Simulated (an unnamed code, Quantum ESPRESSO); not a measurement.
# Mode couplings of CdPd in the L10 ordering in a second program

Wanted: phonons, linewidths and couplings of CdPd in the L10 ordering from a second program. The first relaxation steps of the session are not shown, so no cell shown is the starting entry, unless a step says so.

Calculated with the unnamed code and Quantum ESPRESSO 7.5; DFT PBEsol, scalar-relativistic, plane waves, PAW, in the first sound run; inputs show where later runs differ.

Most raw output is cut from this account.

The structure was built from a prototype and need not be the compound's stable phase.

## 1. The cell after earlier relaxation steps

It takes space group P4/mmm (No. 123, tetragonal). The conventional cell has a = 3.002 Å, b = 3.002 Å, c = 3.655 Å, α = 90.00°, β = 90.00°, γ = 90.00°. Nearest to Cd lie 8 Pd at 2.80 Å and 4 Cd at 3.00 Å. Pd has 8 Cd at 2.80 Å and 4 Pd at 3.00 Å nearest. Farther neighbours are not listed.

## 2. Relaxing tightly for phonons

Residual forces and stress shift phonon frequencies, so the cell is relaxed again, with tight thresholds and the mesh and smearing of this input. Earlier relaxation steps are not shown.

Input file input.yaml:

```yaml
crystal:
  lattice:
    - [3.0020343304, 0.0, 0.0]
    - [0.0, 3.0020343304, 0.0]
    - [0.0, 0.0, 3.6552288285]
  atoms:
    - { symbol: Cd, position: [0.0, 0.0, 0.0] }
    - { symbol: Pd, position: [0.5, 0.5, 0.5] }
kpoints:
  mp_grid: { grid: [10, 10, 8] }
hamiltonian:
  xc: pbesol
scf:
  occupations: { method: methfessel_paxton, width: 0.2 }
output:
  forces: true
  stress: true
  eigenvalues: true
relax:
  adjacent_minimum: "off"
  f_tol: 0.001
  max_steps: 60
  cell: { stress_tol: 0.01 }
```

Launch:

```
$ dft run input.yaml --threads 4 --pin off --max-ram 8192MiB --backend cpu --events-out ev --progress --plain --runs-dir out
```

Wall time 5.8 s (4 threads of Arm Neoverse V1, shared host); peak memory 0.39 GiB.

Little changed from the start: no atom moved by 0.005 Å and no cell edge by 0.1 %.

This step gave:

| Quantity | Value |
| --- | --- |
| pressure | -0.001021 GPa |
| volume per atom | 16.47 Å³ |
| metallic on mesh | yes |
| gap on the k-mesh | 0 eV |

The largest force is now zero by symmetry and the largest stress component 0.0013 GPa.

## 3. Ground state with pw.x

ph.x needs a tightly converged ground state on the same k mesh; the cell is that of the step before.

This step: DFT PBEsol, scalar-relativistic, plane waves, GBRV ultrasoft pseudopotentials (Quantum ESPRESSO 7.5).

Input file pw.in:

```
&control
   calculation = 'scf'
   prefix = 'x'
   outdir = './tmp'
   pseudo_dir = './pseudo'
   tprnfor = .true.
   tstress = .true.
/
&system
   ibrav = 6
   celldm(1) = 5.67166109
   celldm(3) = 1.21854212
   nat = 2
   ntyp = 2
   ecutwfc = 45.0
   ecutrho = 360.0
   occupations = 'smearing'
   smearing = 'mp'
   degauss = 0.01469973
   nbnd = 24
/
&electrons
   conv_thr = 1.0d-11
   mixing_beta = 0.5
/
ATOMIC_SPECIES
 Cd    112.4140  Cd.upf
 Pd    106.4200  Pd.upf
ATOMIC_POSITIONS crystal
 Cd     0.000000000   0.000000000   0.000000000
 Pd     0.500000000   0.500000000   0.500000000
K_POINTS automatic
 8 8 6 0 0 0
```

Launch:

```
$ OMP_NUM_THREADS=1 mpirun -n 4 pw.x -nk 4 -in pw.in > pw.x.log
```

Numbers from this step:

| Property | Result |
| --- | --- |
| pressure | 0.5020 GPa |

With these potentials, mesh and smearing the cell is at 0.50 GPa.

## 4. Second program, linear response: Methfessel–Paxton smearing of 0.2 eV

ph.x gives each mode's frequency and linewidth; λ of a mode follows from Gaussian double-delta sums over the k mesh, here at four widths.

Input file ph.in:

```
phonons and couplings
&inputph
   prefix = 'x'
   outdir = './tmp'
   tr2_ph = 1.0d-15
   fildyn = 'x.dyn'
   fildvscf = 'dvscf'
   ldisp = .true.
   nq1 = 2
   nq2 = 2
   nq3 = 2
   electron_phonon = 'simple'
   el_ph_ngauss = 0
   el_ph_sigma = 0.00734986
   el_ph_nsigma = 4
   alpha_mix(1) = 0.5
   amass(1) = 112.414
   amass(2) = 106.42
/
```

Launch:

```
$ OMP_NUM_THREADS=1 mpirun -n 4 ph.x -nk 4 -in ph.in > ph.x.log
```

Numbers from this step:

* highest frequency, solved or plainly interpolated: 198.2 cm⁻¹
* omega log against width: 16.32, 15.45, 14.44, 13.52 meV, at widths 0.1 to 0.4 eV

As ph.x prints them, no sum rule imposed; at the zone centre the sum is no linewidth. Double-delta sums:

| q1 | q2 | q3 | star | mode | omega (meV) | lambda_q, sigma 0.1 eV | lambda_q, sigma 0.2 eV | lambda_q, sigma 0.3 eV | lambda_q, sigma 0.4 eV | half width at sigma 0.2 (meV) |
| --- | --- | --- | --- | --- | --- | --- | --- | --- | --- | --- |
| 0 | 0 | 0 | 1 | 1 | -0.3844 | 0 | 0 | 0 | 0 | 4.14e-5 |
| 0 | 0 | 0 | 1 | 2 | -0.3844 | 0 | 0 | 0 | 0 | 4.14e-5 |
| 0 | 0 | 0 | 1 | 3 | -0.2659 | 0 | 0 | 0 | 0 | 0 |
| 0 | 0 | 0 | 1 | 4 | 18.78 | 0 | 0 | 0 | 1.00e-4 | 0 |
| 0 | 0 | 0 | 1 | 5 | 18.78 | 0 | 0 | 0 | 1.00e-4 | 0 |
| 0 | 0 | 0 | 1 | 6 | 23.61 | 5.00e-4 | 0.0091 | 0.0112 | 0.0109 | 0.002647 |
| 0 | 0 | -0.5 | 1 | 1 | 13.07 | 0 | 0.0019 | 0.0171 | 0.0272 | 1.65e-4 |
| 0 | 0 | -0.5 | 1 | 2 | 13.07 | 0 | 0.0019 | 0.0171 | 0.0272 | 1.65e-4 |
| 0 | 0 | -0.5 | 1 | 3 | 13.42 | 0 | 5.00e-4 | 0.0018 | 0.0021 | 4.14e-5 |
| 0 | 0 | -0.5 | 1 | 4 | 13.42 | 0 | 5.00e-4 | 0.0018 | 0.0021 | 4.14e-5 |
| 0 | 0 | -0.5 | 1 | 5 | 16.99 | 0 | 0.0033 | 0.0098 | 0.0101 | 4.96e-4 |
| 0 | 0 | -0.5 | 1 | 6 | 19.64 | 0 | 0.0158 | 0.0374 | 0.0369 | 0.003184 |
| 0 | -0.5 | 0 | 2 | 1 | 12.84 | 0 | 0 | 4.00e-4 | 0.0014 | 0 |
| 0 | -0.5 | 0 | 2 | 2 | 13.47 | 0 | 0.0058 | 0.0204 | 0.0304 | 5.38e-4 |
| 0 | -0.5 | 0 | 2 | 3 | 16.29 | 0 | 0 | 2.00e-4 | 9.00e-4 | 0 |
| 0 | -0.5 | 0 | 2 | 4 | 16.51 | 0 | 3.00e-4 | 0.002 | 0.0054 | 4.14e-5 |
| 0 | -0.5 | 0 | 2 | 5 | 18.38 | 0.0064 | 0.0236 | 0.0304 | 0.0319 | 0.004177 |
| 0 | -0.5 | 0 | 2 | 6 | 21.29 | 0.0076 | 0.0266 | 0.0354 | 0.0405 | 0.006286 |
| 0 | -0.5 | -0.5 | 2 | 1 | 6.068 | 0 | 7.00e-4 | 0.0202 | 0.0561 | 0 |
| 0 | -0.5 | -0.5 | 2 | 2 | 8.816 | 0 | 0.0114 | 0.0218 | 0.0246 | 4.55e-4 |
| 0 | -0.5 | -0.5 | 2 | 3 | 12.54 | 0 | 0.0051 | 0.0139 | 0.0163 | 4.14e-4 |
| 0 | -0.5 | -0.5 | 2 | 4 | 14.19 | 0 | 7.00e-4 | 0.0137 | 0.0292 | 8.27e-5 |
| 0 | -0.5 | -0.5 | 2 | 5 | 23.77 | 0 | 1.00e-4 | 0.001 | 0.0022 | 4.14e-5 |
| 0 | -0.5 | -0.5 | 2 | 6 | 24.58 | 0 | 0.0023 | 0.0046 | 0.0058 | 7.44e-4 |
| -0.5 | -0.5 | 0 | 1 | 1 | 11.83 | 0.0115 | 0.0417 | 0.0438 | 0.0426 | 0.00306 |
| -0.5 | -0.5 | 0 | 1 | 2 | 11.83 | 0.0115 | 0.0417 | 0.0438 | 0.0426 | 0.00306 |
| -0.5 | -0.5 | 0 | 1 | 3 | 15.23 | 0.001 | 0.0185 | 0.0229 | 0.0233 | 0.002233 |
| -0.5 | -0.5 | 0 | 1 | 4 | 17.61 | 4.00e-4 | 0.0071 | 0.0089 | 0.0092 | 0.001158 |
| -0.5 | -0.5 | 0 | 1 | 5 | 23.78 | 0.0025 | 0.0081 | 0.0077 | 0.007 | 0.002399 |
| -0.5 | -0.5 | 0 | 1 | 6 | 23.78 | 0.0025 | 0.0081 | 0.0077 | 0.007 | 0.002399 |
| -0.5 | -0.5 | -0.5 | 1 | 1 | 15.98 | 0 | 0.0386 | 0.0626 | 0.0641 | 0.00517 |
| -0.5 | -0.5 | -0.5 | 1 | 2 | 16.49 | 0 | 4.00e-4 | 0.0044 | 0.0073 | 4.14e-5 |
| -0.5 | -0.5 | -0.5 | 1 | 3 | 17.44 | 0 | 2.00e-4 | 0.0028 | 0.0095 | 4.14e-5 |
| -0.5 | -0.5 | -0.5 | 1 | 4 | 17.44 | 0 | 2.00e-4 | 0.0028 | 0.0095 | 4.14e-5 |
| -0.5 | -0.5 | -0.5 | 1 | 5 | 19.25 | 0 | 7.00e-4 | 0.0077 | 0.0134 | 1.24e-4 |
| -0.5 | -0.5 | -0.5 | 1 | 6 | 19.25 | 0 | 7.00e-4 | 0.0077 | 0.0134 | 1.24e-4 |

Mean over the q mesh without its centre; few wavevectors enter, so none of the widths can be taken as converged. Table of coupling constant λ, lambda by Gaussian width:

| Gaussian width (eV) | coupling constant λ, lambda |
| --- | --- |
| 0.100 | 0.0082 |
| 0.200 | 0.0490 |
| 0.300 | 0.0908 |
| 0.400 | 0.121 |

λ runs from 0.0082 at 0.1 eV to 0.121 at 0.4 eV.

## 5. Ground state with pw.x

pw.in, as its differences from that of step 3:

```diff
@@ -14,4 +14,4 @@
    ntyp = 2
-   ecutwfc = 45.0
-   ecutrho = 360.0
+   ecutwfc = 35.0
+   ecutrho = 280.0
    occupations = 'smearing'
```

Launch:

```
$ OMP_NUM_THREADS=1 mpirun -n 4 pw.x -nk 4 -in pw.in > pw.x.log
```

This step gave:

| Item | Value |
| --- | --- |
| pressure | -1.840 GPa |

With these potentials, mesh and smearing the cell is at -1.8 GPa; at this low cutoff most of that is Pulay stress.

## 6. Second program, linear response: Methfessel–Paxton smearing of 0.2 eV (run 2)

ph.in is that of step 4.

Launch:

```
$ OMP_NUM_THREADS=1 mpirun -n 4 ph.x -nk 4 -in ph.in > ph.x.log
```

This step gave:

| Item | Value |
| --- | --- |
| highest frequency, solved or plainly interpolated | 198.0 cm⁻¹ |
| omega log against width | 16.25, 15.36, 14.35, 13.42 meV, at widths 0.1 to 0.4 eV |

As ph.x prints them, no sum rule imposed; at the zone centre the sum is no linewidth. Double-delta sums:

| q1 | q2 | q3 | star | mode | omega (meV) | lambda_q, sigma 0.1 eV | lambda_q, sigma 0.2 eV | lambda_q, sigma 0.3 eV | lambda_q, sigma 0.4 eV | half width at sigma 0.2 (meV) |
| --- | --- | --- | --- | --- | --- | --- | --- | --- | --- | --- |
| 0 | 0 | 0 | 1 | 1 | -0.7057 | 0 | 0 | 0 | 0 | 0 |
| 0 | 0 | 0 | 1 | 2 | -0.6222 | 0 | 0 | 0 | 0 | 4.14e-5 |
| 0 | 0 | 0 | 1 | 3 | -0.6222 | 0 | 0 | 0 | 0 | 4.14e-5 |
| 0 | 0 | 0 | 1 | 4 | 18.73 | 0 | 0 | 0 | 1.00e-4 | 0 |
| 0 | 0 | 0 | 1 | 5 | 18.73 | 0 | 0 | 0 | 1.00e-4 | 0 |
| 0 | 0 | 0 | 1 | 6 | 23.58 | 5.00e-4 | 0.0091 | 0.0112 | 0.0109 | 0.002647 |
| 0 | 0 | -0.5 | 1 | 1 | 13.01 | 0 | 0.0019 | 0.0173 | 0.0274 | 1.65e-4 |
| 0 | 0 | -0.5 | 1 | 2 | 13.01 | 0 | 0.0019 | 0.0173 | 0.0274 | 1.65e-4 |
| 0 | 0 | -0.5 | 1 | 3 | 13.41 | 0 | 5.00e-4 | 0.0018 | 0.0021 | 4.14e-5 |
| 0 | 0 | -0.5 | 1 | 4 | 13.41 | 0 | 5.00e-4 | 0.0018 | 0.0021 | 4.14e-5 |
| 0 | 0 | -0.5 | 1 | 5 | 16.9 | 0 | 0.0033 | 0.01 | 0.0103 | 4.96e-4 |
| 0 | 0 | -0.5 | 1 | 6 | 19.63 | 0 | 0.0158 | 0.0375 | 0.037 | 0.003184 |
| 0 | -0.5 | 0 | 2 | 1 | 12.82 | 0 | 0 | 4.00e-4 | 0.0014 | 0 |
| 0 | -0.5 | 0 | 2 | 2 | 13.41 | 0 | 0.006 | 0.0207 | 0.0307 | 5.79e-4 |
| 0 | -0.5 | 0 | 2 | 3 | 16.28 | 0 | 0 | 2.00e-4 | 9.00e-4 | 0 |
| 0 | -0.5 | 0 | 2 | 4 | 16.46 | 0 | 3.00e-4 | 0.002 | 0.0055 | 4.14e-5 |
| 0 | -0.5 | 0 | 2 | 5 | 18.31 | 0.0063 | 0.0237 | 0.0306 | 0.0321 | 0.004177 |
| 0 | -0.5 | 0 | 2 | 6 | 21.28 | 0.0076 | 0.0265 | 0.0354 | 0.0405 | 0.006286 |
| 0 | -0.5 | -0.5 | 2 | 1 | 5.989 | 0 | 8.00e-4 | 0.0207 | 0.0577 | 0 |
| 0 | -0.5 | -0.5 | 2 | 2 | 8.752 | 0 | 0.0116 | 0.0221 | 0.0249 | 4.55e-4 |
| 0 | -0.5 | -0.5 | 2 | 3 | 12.53 | 0 | 0.0051 | 0.0139 | 0.0163 | 4.14e-4 |
| 0 | -0.5 | -0.5 | 2 | 4 | 14.12 | 0 | 7.00e-4 | 0.0138 | 0.0295 | 8.27e-5 |
| 0 | -0.5 | -0.5 | 2 | 5 | 23.73 | 0 | 1.00e-4 | 0.001 | 0.0022 | 4.14e-5 |
| 0 | -0.5 | -0.5 | 2 | 6 | 24.55 | 0 | 0.0023 | 0.0046 | 0.0059 | 7.44e-4 |
| -0.5 | -0.5 | 0 | 1 | 1 | 11.77 | 0.0116 | 0.0421 | 0.0443 | 0.043 | 0.00306 |
| -0.5 | -0.5 | 0 | 1 | 2 | 11.77 | 0.0116 | 0.0421 | 0.0443 | 0.043 | 0.00306 |
| -0.5 | -0.5 | 0 | 1 | 3 | 15.21 | 0.001 | 0.0186 | 0.023 | 0.0233 | 0.002233 |
| -0.5 | -0.5 | 0 | 1 | 4 | 17.55 | 4.00e-4 | 0.0071 | 0.009 | 0.0093 | 0.001158 |
| -0.5 | -0.5 | 0 | 1 | 5 | 23.76 | 0.0025 | 0.008 | 0.0077 | 0.007 | 0.002357 |
| -0.5 | -0.5 | 0 | 1 | 6 | 23.76 | 0.0025 | 0.008 | 0.0077 | 0.007 | 0.002357 |
| -0.5 | -0.5 | -0.5 | 1 | 1 | 15.91 | 0 | 0.0391 | 0.0633 | 0.0646 | 0.00517 |
| -0.5 | -0.5 | -0.5 | 1 | 2 | 16.48 | 0 | 4.00e-4 | 0.0045 | 0.0073 | 4.14e-5 |
| -0.5 | -0.5 | -0.5 | 1 | 3 | 17.39 | 0 | 2.00e-4 | 0.0028 | 0.0096 | 4.14e-5 |
| -0.5 | -0.5 | -0.5 | 1 | 4 | 17.39 | 0 | 2.00e-4 | 0.0028 | 0.0096 | 4.14e-5 |
| -0.5 | -0.5 | -0.5 | 1 | 5 | 19.25 | 0 | 7.00e-4 | 0.0077 | 0.0134 | 1.24e-4 |
| -0.5 | -0.5 | -0.5 | 1 | 6 | 19.25 | 0 | 7.00e-4 | 0.0077 | 0.0134 | 1.24e-4 |

Mean over the q mesh without its centre; few wavevectors enter, so none of the widths can be taken as converged. Coupling constant λ, lambda against Gaussian width:

| Gaussian width (eV) | coupling constant λ, lambda |
| --- | --- |
| 0.100 | 0.0082 |
| 0.200 | 0.0493 |
| 0.300 | 0.0916 |
| 0.400 | 0.122 |

λ runs from 0.0082 at 0.1 eV to 0.122 at 0.4 eV.

(Continued in part 2 of 2.)

[Logs are printed without paths, hosts, clocks, repeated set-up lines and the standing remarks that a program may print on its own settings, such as how far it seeks lower states.]

[Hosts, paths, dates, database ids (printed as entryN), source tags and the programs' standing remarks are cut or masked in the printed files.]
